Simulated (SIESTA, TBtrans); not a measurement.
# Green-function transport: 5 atomic layers of AlAs(001), As-terminated, between Al(100) leads (relaxed at zero bias, lead layers held), first of a series, part 2 of 2

Aim: the trend of the conductance over a series that starts from 5 atomic layers of AlAs(001), As-terminated, between Al(100) leads (relaxed at zero bias, lead layers held). The current runs along the third cell vector; the first and last atoms are layers of the leads.

SIESTA 5.4.2 and TBtrans 5.4.2; PBE, numerical atomic orbitals (DZP), PseudoDojo norm-conserving files converted to PSML; Green functions with half-infinite leads (the session's first sound run).

So far, conductance (G₀): step 5 (T(E) at 0 V, 31 atoms) 0.282. Also open channels of the lead: step 5 3.17.

**6. The junction at zero bias, 35 atoms, case layers 9**

This step: PBE, numerical atomic orbitals (DZP), PseudoDojo norm-conserving files converted to PSML; periodic run of the junction (SIESTA 5.4.2).

System of this step: 9 atomic layers of AlAs(001), As-terminated, between Al(100) leads as built, then relaxed. The cell holds 35 atoms: 30 Al and 5 As. Cell: a = 4.040 Å, b = 4.040 Å, c = 38.607 Å, α = 90.0°, β = 90.0°, γ = 90.0°. Regions: left electrode layer, 8 atoms (8 Al); scattering region, 19 atoms (14 Al and 5 As); right electrode layer, 8 atoms (8 Al). The structure's axis is c.

Changed here: layers 9.

File DEV.fdf:

```
SystemLabel DEV
NumberOfAtoms 35
NumberOfSpecies 2
%block ChemicalSpeciesLabel
  1 13 Al
  2 33 As
%endblock ChemicalSpeciesLabel
LatticeConstant 1.0 Ang
%block LatticeVectors
  4.040000 0.000000 0.000000
  0.000000 4.040000 0.000000
  0.000000 0.000000 38.607338
%endblock LatticeVectors
AtomicCoordinatesFormat Ang
%block AtomicCoordinatesAndAtomicSpecies
  0.000000 0.000000 1.010000 1
  2.020000 2.020000 1.010000 1
  2.020000 0.000000 3.030000 1
  0.000000 2.020000 3.030000 1
  0.000000 0.000000 5.050000 1
  2.020000 2.020000 5.050000 1
  2.020000 0.000000 7.070000 1
  0.000000 2.020000 7.070000 1
  -0.000000 -0.000000 8.959512 1
  2.020000 2.020000 9.037602 1
  2.020000 -0.000000 10.822484 1
  -0.000000 2.020000 10.981546 1
  -0.000000 0.000000 12.677736 2
  2.020000 0.000000 14.136815 1
  2.020000 2.020000 15.529390 2
  0.000000 2.020000 16.916668 1
  -0.000000 0.000000 18.294323 2
  2.020000 0.000000 19.672410 1
  2.020000 2.020000 21.060872 2
  -0.000000 2.020000 22.454028 1
  0.000000 0.000000 23.913996 2
  2.020000 0.000000 25.617272 1
  0.000000 2.020000 25.780601 1
  -0.000000 0.000000 27.661209 1
  2.020000 2.020000 27.575914 1
  2.020000 -0.000000 29.603539 1
  -0.000000 2.020000 29.588049 1
  0.000000 0.000000 31.537338 1
  2.020000 2.020000 31.537338 1
  2.020000 0.000000 33.557338 1
  0.000000 2.020000 33.557338 1
  0.000000 0.000000 35.577338 1
  2.020000 2.020000 35.577338 1
  2.020000 0.000000 37.597338 1
  0.000000 2.020000 37.597338 1
%endblock AtomicCoordinatesAndAtomicSpecies
XC.Functional GGA
XC.Authors PBE
PAO.BasisSize DZP
PAO.EnergyShift 0.01 Ry
PAO.SplitNorm 0.15
Mesh.Cutoff 250 Ry
ElectronicTemperature 300 K
Spin non-polarized
MaxSCFIterations 200
SCF.MustConverge true
SCF.DM.Tolerance 0.0001
SCF.H.Tolerance 0.001 eV
SCF.Mixer.Method Pulay
SCF.Mixer.Weight 0.05
SCF.Mixer.History 10
WriteMullikenPop 1
%block kgrid.MonkhorstPack
  6 0 0 0.0
  0 6 0 0.0
  0 0 2 0.0
%endblock kgrid.MonkhorstPack
%block TS.Elecs
  Left
  Right
%endblock TS.Elecs
%block TS.Elec.Left
  HS ELEC.TSHS
  DM-init bulk
  chemical-potential Left
  semi-inf-direction -A3
  electrode-position 1
  bulk true
  Eta 0.0001 eV
  Out-of-core true
  tbt.Out-of-core false
%endblock TS.Elec.Left
%block TS.Elec.Right
  HS ELEC.TSHS
  DM-init bulk
  chemical-potential Right
  semi-inf-direction +A3
  electrode-position end -1
  bulk true
  Eta 0.0001 eV
  Out-of-core true
  tbt.Out-of-core false
%endblock TS.Elec.Right
%block TS.ChemPots
  Left
  Right
%endblock TS.ChemPots
%block TS.ChemPot.Left
  mu V/2
  contour.eq
    begin
      C-Left
      T-Left
    end
%endblock TS.ChemPot.Left
%block TS.Contour.C-Left
  part circle
  from -60.0 eV + V/2 to -10 kT + V/2
  points 40
  method g-legendre
%endblock TS.Contour.C-Left
%block TS.Contour.T-Left
  part tail
  from prev to inf
  points 10
  method g-fermi
%endblock TS.Contour.T-Left
%block TS.ChemPot.Right
  mu -V/2
  contour.eq
    begin
      C-Right
      T-Right
    end
%endblock TS.ChemPot.Right
%block TS.Contour.C-Right
  part circle
  from -60.0 eV - V/2 to -10 kT - V/2
  points 40
  method g-legendre
%endblock TS.Contour.C-Right
%block TS.Contour.T-Right
  part tail
  from prev to inf
  points 10
  method g-fermi
%endblock TS.Contour.T-Right
TS.Elecs.Neglect.Principal true
TS.Contours.Eq.Pole 2.5 eV
%block TS.Contours.nEq
  neq
%endblock TS.Contours.nEq
%block TS.Contour.nEq.neq
  part line
  from -|V|/2 - 5 kT to |V|/2 + 5 kT
  delta 0.02 eV
  method mid-rule
%endblock TS.Contour.nEq.neq
Diag.ParallelOverK true
SaveElectrostaticPotential true
DM.UseSaveDM true
SolutionMethod diagon
TS.HS.Save true
```

The run is started by

```bash
$ OMP_NUM_THREADS=1 mpirun -n 4 siesta DEV.fdf > s1.scf0.out
```

Run time: 3.9 min. Hardware: 4 MPI ranks of Arm Neoverse V1, shared host; peak memory 1.7 GiB.

Numbers from this step:

```yaml
free_energy: -16317.3235 eV
fermi_energy: -4.248 eV
orbitals: 480
lead_step: -0.05003 eV
```

Counted from each run's Fermi level, the end layer's on-site energies lie 0.050 eV from those of the bulk electrode, a step that scatters a little. The largest force on an atom between the electrode layers is 0.41 eV/Å.

**7. Transmission at zero bias, 35 atoms, case layers 9**

This step: PBE, numerical atomic orbitals (DZP), PseudoDojo norm-conserving files converted to PSML; Hamiltonian of the periodic cell between leads' self-energies (TBtrans 5.4.2).

File TBT.fdf:

```
TS.Voltage 0 eV
TBT.HS DEV.TSHS
%block TBT.k
  12 0 0 0.0
  0 12 0 0.0
  0 0 1 0.0
%endblock TBT.k
%block TBT.Contour.line
  from -1.02 eV to 1.02 eV
  delta 0.04 eV
  method mid-rule
%endblock TBT.Contour.line
TBT.T.Bulk true
TBT.DOS.Gf true
TBT.T.Eig 0
TBT.Elecs.Eta 0.0001 eV
%include DEV.fdf
```

The run is started by

```bash
$ OMP_NUM_THREADS=1 mpirun -n 4 tbtrans TBT.fdf > s1.tbt0.out
```

Elapsed: 2.3 min, on 4 MPI ranks; peak memory 0.28 GiB.

One spin. Transmission against energy, zero at the Fermi level:

```csv
energy (eV),transmission
-1.000,0.0163
-0.960,0.0170
-0.880,0.0152
-0.840,0.0135
-0.800,0.0137
-0.720,0.0225
-0.680,0.0132
-0.640,0.0109
-0.560,0.0104
-0.520,0.0112
-0.440,0.0167
-0.400,0.0129
-0.360,0.0148
-0.280,0.0325
-0.240,0.0308
-0.200,0.0300
-0.120,0.0209
-0.080,0.0210
-0.040,0.0335
0.000,0.0213
0.040,0.0270
0.080,0.0308
0.120,0.0333
0.200,0.0583
0.240,0.0405
0.280,0.0437
0.360,0.0561
0.400,0.0845
0.440,0.0694
0.520,0.0984
0.560,0.118
0.640,0.149
0.680,0.159
0.720,0.171
0.800,0.175
0.840,0.184
0.880,0.204
0.960,0.229
1.000,0.231
```

The conductance is 0.0261 G0, 0.093 times that of the case layers 5. That is a thermal mean; T at the Fermi level itself gives 0.0213 G0, and T(E) is not smooth near it. Per area that is a resistance of 0.0806 Ω µm².

**8. Transmission at zero bias, 39 atoms, case layers 13**

System of this step: 13 atomic layers of AlAs(001), As-terminated, between Al(100) leads as built, then relaxed. The cell holds 39 atoms: 32 Al and 7 As. Its edges and angles: a = 4.040 Å, b = 4.040 Å, c = 44.352 Å, α = 90.0°, β = 90.0°, γ = 90.0°. Regions: left electrode layer, 8 atoms (8 Al); scattering region, 23 atoms (16 Al and 7 As); right electrode layer, 8 atoms (8 Al). The structure's axis is c.

Changed here: layers 13. The self-consistent run for this step, of the same form as before, is left out; it ended after 24 cycles.

TBT.fdf is that of step 7.

The run is started by

```bash
$ OMP_NUM_THREADS=1 mpirun -n 4 tbtrans TBT.fdf > s2.tbt0.out
```

Run time: 2.5 min. Hardware: 4 MPI ranks; peak memory 0.28 GiB.

One spin. Transmission against energy, zero at the Fermi level:

```csv
energy (eV),transmission
-1.000,0.00250
-0.920,0.00213
-0.880,0.00192
-0.800,0.00151
-0.720,0.00130
-0.640,8.2e-4
-0.600,7.7e-4
-0.520,7.5e-4
-0.440,8.2e-4
-0.360,0.00272
-0.320,0.00185
-0.240,0.00351
-0.160,0.00397
-0.120,0.00182
-0.040,0.00157
0.000,0.00173
0.040,0.00228
0.120,0.00326
0.160,0.00348
0.240,0.00469
0.320,0.0103
0.360,0.00908
0.440,0.0186
0.520,0.0378
0.600,0.0789
0.640,0.0874
0.720,0.119
0.800,0.105
0.880,0.161
0.920,0.176
1.000,0.151
```

The conductance is 0.00194 G0, 0.0069 times that of the case layers 5. That is a thermal mean; T at the Fermi level itself gives 0.00173 G0, and T(E) is not smooth near it. Per area that is a resistance of 1.09 Ω µm².

**9. T(E) at 0 V, 43 atoms, case layers 17**

System of this step: 17 atomic layers of AlAs(001), As-terminated, between Al(100) leads as built, then relaxed. The cell holds 43 atoms: 34 Al and 9 As. Its edges and angles: a = 4.040 Å, b = 4.040 Å, c = 50.097 Å, α = 90.0°, β = 90.0°, γ = 90.0°. Regions: left electrode layer, 8 atoms (8 Al); scattering region, 27 atoms (18 Al and 9 As); right electrode layer, 8 atoms (8 Al). The structure's axis is c.

Changed here: layers 17. The self-consistent run for this step, of the same form as before, is left out; it ended after 27 cycles.

TBT.fdf is that of step 8.

The run is started by

```bash
$ OMP_NUM_THREADS=1 mpirun -n 4 tbtrans TBT.fdf > s3.tbt0.out
```

Run time: 2.8 min. Hardware: 4 MPI ranks; peak memory 0.28 GiB.

One spin. Table of transmission by energy, zero at the Fermi level:

```csv
energy (eV),transmission
-1.000,5.8e-4
-0.960,5.0e-4
-0.880,3.6e-4
-0.840,2.8e-4
-0.800,2.4e-4
-0.720,3.5e-4
-0.680,1.7e-4
-0.640,1.1e-4
-0.560,8.5e-5
-0.520,8.4e-5
-0.440,1.3e-4
-0.400,1.0e-4
-0.360,1.7e-4
-0.280,4.0e-4
-0.240,1.6e-4
-0.200,1.5e-4
-0.120,1.4e-4
-0.080,1.4e-4
-0.040,1.9e-4
0.000,1.5e-4
0.040,1.8e-4
0.080,2.6e-4
0.120,3.1e-4
0.200,4.8e-4
0.240,6.5e-4
0.280,0.00105
0.360,0.00638
0.400,0.00554
0.440,0.0115
0.520,0.0242
0.560,0.0413
0.640,0.0988
0.680,0.0948
0.720,0.0923
0.800,0.0887
0.840,0.0960
0.880,0.114
0.960,0.136
1.000,0.166
```

The conductance is 1.8e-4 G0, 6.2e-4 times that of the case layers 5. That is a thermal mean; T at the Fermi level itself gives 1.5e-4 G0, and T(E) is not smooth near it. Per area that is a resistance of 12.0 Ω µm².

**10. T(E) at 0 V, 47 atoms, case layers 21**

System of this step: 21 atomic layers of AlAs(001), As-terminated, between Al(100) leads as built, then relaxed. The cell holds 47 atoms: 36 Al and 11 As. Cell: a = 4.040 Å, b = 4.040 Å, c = 55.842 Å, α = 90.0°, β = 90.0°, γ = 90.0°. Regions: left electrode layer, 8 atoms (8 Al); scattering region, 31 atoms (20 Al and 11 As); right electrode layer, 8 atoms (8 Al). The structure's axis is c.

Changed here: layers 21. The self-consistent run for this step, of the same form as before, is left out; it ended after 32 cycles.

Changes to TBT.fdf since step 9:

```diff
@@ -3,4 +3,4 @@
 %block TBT.k
-  12 0 0 0.0
-  0 12 0 0.0
+  8 0 0 0.0
+  0 8 0 0.0
   0 0 1 0.0
@@ -14,3 +14,3 @@
 TBT.DOS.Gf true
-TBT.T.Eig 0
+TBT.T.Eig 3
 TBT.Elecs.Eta 0.0001 eV
```

The run is started by

```bash
$ OMP_NUM_THREADS=1 mpirun -n 4 tbtrans TBT.fdf > s4.tbt0.out
```

Elapsed: 79 s, on 4 MPI ranks; peak memory 0.29 GiB.

One spin. Table of transmission by energy, zero at the Fermi level:

```csv
energy (eV),transmission
-1.000,3.5e-4
-0.960,2.7e-4
-0.880,1.7e-4
-0.840,1.3e-4
-0.800,1.0e-4
-0.720,6.5e-5
-0.680,5.3e-5
-0.640,4.4e-5
-0.560,3.1e-5
-0.520,2.8e-5
-0.440,2.3e-5
-0.400,2.7e-5
-0.360,2.4e-5
-0.280,5.4e-5
-0.240,3.3e-5
-0.200,2.3e-5
-0.120,2.0e-5
-0.080,2.6e-5
-0.040,2.7e-5
0.000,2.9e-5
0.040,3.1e-5
0.080,3.7e-5
0.120,4.7e-5
0.200,1.1e-4
0.240,2.1e-4
0.280,4.7e-4
0.360,0.0153
0.400,0.00640
0.440,0.0312
0.520,0.0312
0.560,0.0298
0.640,0.0266
0.680,0.0300
0.720,0.0435
0.800,0.129
0.840,0.154
0.880,0.181
0.960,0.120
1.000,0.135
```

The conductance is 3.0e-5 G0, 1.1e-4 times that of the case layers 5. The largest eigenchannels at the Fermi level pass 2.4e-5 and 4.7e-6 (means over the transverse mesh). The thermopower is negative, since T(E) rises through the Fermi level. Per area that is a resistance of 70.8 Ω µm².

**11. Trend over the series**

This step: conductance over a series of junctions (SIESTA post-processed).

The members are gathered to read the trend.

Conductance against layers:

```csv
layers,"conductance (G0 = 2e²/h, a cell)"
5.00,0.282
9.00,0.0261
13.00,0.00194
17.00,1.8e-4
21.00,3.0e-5
```

**12. T(E) at 0 V, 31 atoms: kpar = [18, 18]**

This step: PBE, numerical atomic orbitals (DZP), PseudoDojo norm-conserving files converted to PSML; Hamiltonian of the periodic cell between leads' self-energies (TBtrans 5.4.2).

System of this step: 5 atomic layers of AlAs(001), As-terminated, between Al(100) leads as built, then relaxed. The cell holds 31 atoms: 28 Al and 3 As. Its edges and angles: a = 4.040 Å, b = 4.040 Å, c = 32.862 Å, α = 90.0°, β = 90.0°, γ = 90.0°. Regions: left electrode layer, 8 atoms (8 Al); scattering region, 15 atoms (12 Al and 3 As); right electrode layer, 8 atoms (8 Al). The structure's axis is c.

Changed here: layers 5; transverse k mesh 18×18. Tunnelling and scattering vary across the zone, so the transverse mesh is tested.

Changes to TBT.fdf since step 10:

```diff
@@ -3,4 +3,4 @@
 %block TBT.k
-  8 0 0 0.0
-  0 8 0 0.0
+  18 0 0 0.0
+  0 18 0 0.0
   0 0 1 0.0
@@ -14,3 +14,3 @@
 TBT.DOS.Gf true
-TBT.T.Eig 3
+TBT.T.Eig 0
 TBT.Elecs.Eta 0.0001 eV
```

The run is started by

```bash
$ OMP_NUM_THREADS=1 mpirun -n 4 tbtrans TBT.fdf > s0.v0.tbt0.out
```

Elapsed: 5.6 min, on 4 MPI ranks; peak memory 0.29 GiB.

One spin. Transmission against energy, zero at the Fermi level:

```csv
energy (eV),transmission
-1.000,0.186
-0.920,0.178
-0.880,0.181
-0.800,0.182
-0.720,0.173
-0.640,0.180
-0.600,0.193
-0.520,0.198
-0.440,0.227
-0.360,0.217
-0.320,0.209
-0.240,0.217
-0.160,0.237
-0.120,0.271
-0.040,0.291
0.000,0.310
0.040,0.331
0.120,0.346
0.160,0.353
0.240,0.388
0.320,0.403
0.360,0.407
0.440,0.424
0.520,0.444
0.600,0.477
0.640,0.482
0.720,0.513
0.800,0.541
0.880,0.576
0.920,0.580
1.000,0.595
```

The conductance is 0.309 G0, 9.8 % over that of the case layers 5. By hand: Mott's formula S = −(π²k²T/3e) d ln T/dE has the factor 7.33 µV/K × eV at 300 K; T(−0.05 eV) = 0.2864 and T(+0.05 eV) = 0.3326 give a slope of 1.50 per eV and S ≈ -11.0 µV/K, against -9.63 from the full integral. Per area that is a resistance of 0.00681 Ω µm², or 6.15 fΩ m² once the contact resistance of the lead's 3.192 channels (thermal mean) is taken off.

**13. Comparing the runs**

The runs compared:

```csv
case,conductance (G₀)
layers 5,0.2818
layers 9,0.02615
layers 13,0.001937
layers 17,1.76e-4
layers 21,2.98e-5
layers 5; transverse k mesh 18×18,0.3093
```

The runs together. The transmission by energy, zero at the Fermi level:

```csv
energy (eV),layers 5,layers 9,layers 13,layers 17,layers 21,layers 5; transverse k mesh 18×18
-1.000,0.197,0.0163,0.00250,5.8e-4,3.5e-4,0.186
-0.960,0.214,0.0170,0.00235,5.0e-4,2.7e-4,0.184
-0.840,0.192,0.0135,0.00167,2.8e-4,1.3e-4,0.182
-0.720,0.176,0.0225,0.00130,3.5e-4,6.5e-5,0.173
-0.560,0.175,0.0104,7.1e-4,8.5e-5,3.1e-5,0.195
-0.440,0.213,0.0167,8.2e-4,1.3e-4,2.3e-5,0.227
-0.280,0.264,0.0325,0.00347,4.0e-4,5.4e-5,0.218
-0.160,0.281,0.0381,0.00397,2.5e-4,2.0e-5,0.237
0.000,0.266,0.0213,0.00173,1.5e-4,2.9e-5,0.310
0.160,0.323,0.0343,0.00348,3.7e-4,6.7e-5,0.353
0.280,0.366,0.0437,0.00606,0.00105,4.7e-4,0.388
0.320,0.437,0.0513,0.0103,0.00258,0.00193,0.403
0.440,0.391,0.0694,0.0186,0.0115,0.0312,0.424
0.560,0.437,0.118,0.0598,0.0413,0.0298,0.462
0.720,0.525,0.171,0.119,0.0923,0.0435,0.513
0.840,0.565,0.184,0.135,0.0960,0.154,0.561
0.960,0.599,0.229,0.160,0.136,0.120,0.594
1.000,0.577,0.231,0.151,0.166,0.135,0.595
```

**14. Outcome**

| Quantity | Value |
| --- | --- |
| conductance, layers 5 | 0.282 G₀ |
| conductance, layers 5; transverse k mesh 18×18 | 0.309 G₀ |
| largest force component left on a free atom in the relaxation shown, at its settings | 0.0710 eV/Å |

The conductance goes from 0.282 to 3.0e-5 G0 as the number of layers goes from 5 to 21, falling at every step. Members on another transverse mesh than the first are left out of the fit. Past the first member it decays as exp(−βx) with β = 0.625 per layer. By hand from the second and last members: ln(0.0261 / 1.8e-4) / (17 − 9) = 0.625. In the case layers 5 the junction passes 8.7 % of what the lead's channels allow. In the case layers 17 T(E) doesn't run one way near the Fermi level; it lies from 1.4e-4 to 2.6e-4 within 0.08 eV. T(E) is not on one transverse mesh throughout (12×12, 8×8 and 18×18), so differences between cases hold the meshes' errors too. The barrier is strained to the lead's lattice, with one termination and registry; semilocal functionals give it too small a gap. Of the session's 24 records, 13 are not shown: repeated electrode runs and relaxations, cycles of the same form as earlier ones, some side tests of settings, or summaries that rest on unsound runs.

[Logs are printed without paths, hosts, clocks, repeated set-up lines and the standing remarks that a program may print on its own settings, such as how far it seeks lower states.]

[Hosts, paths, dates, database ids (printed as entryN), source tags and the programs' standing remarks are cut or masked in the printed files.]
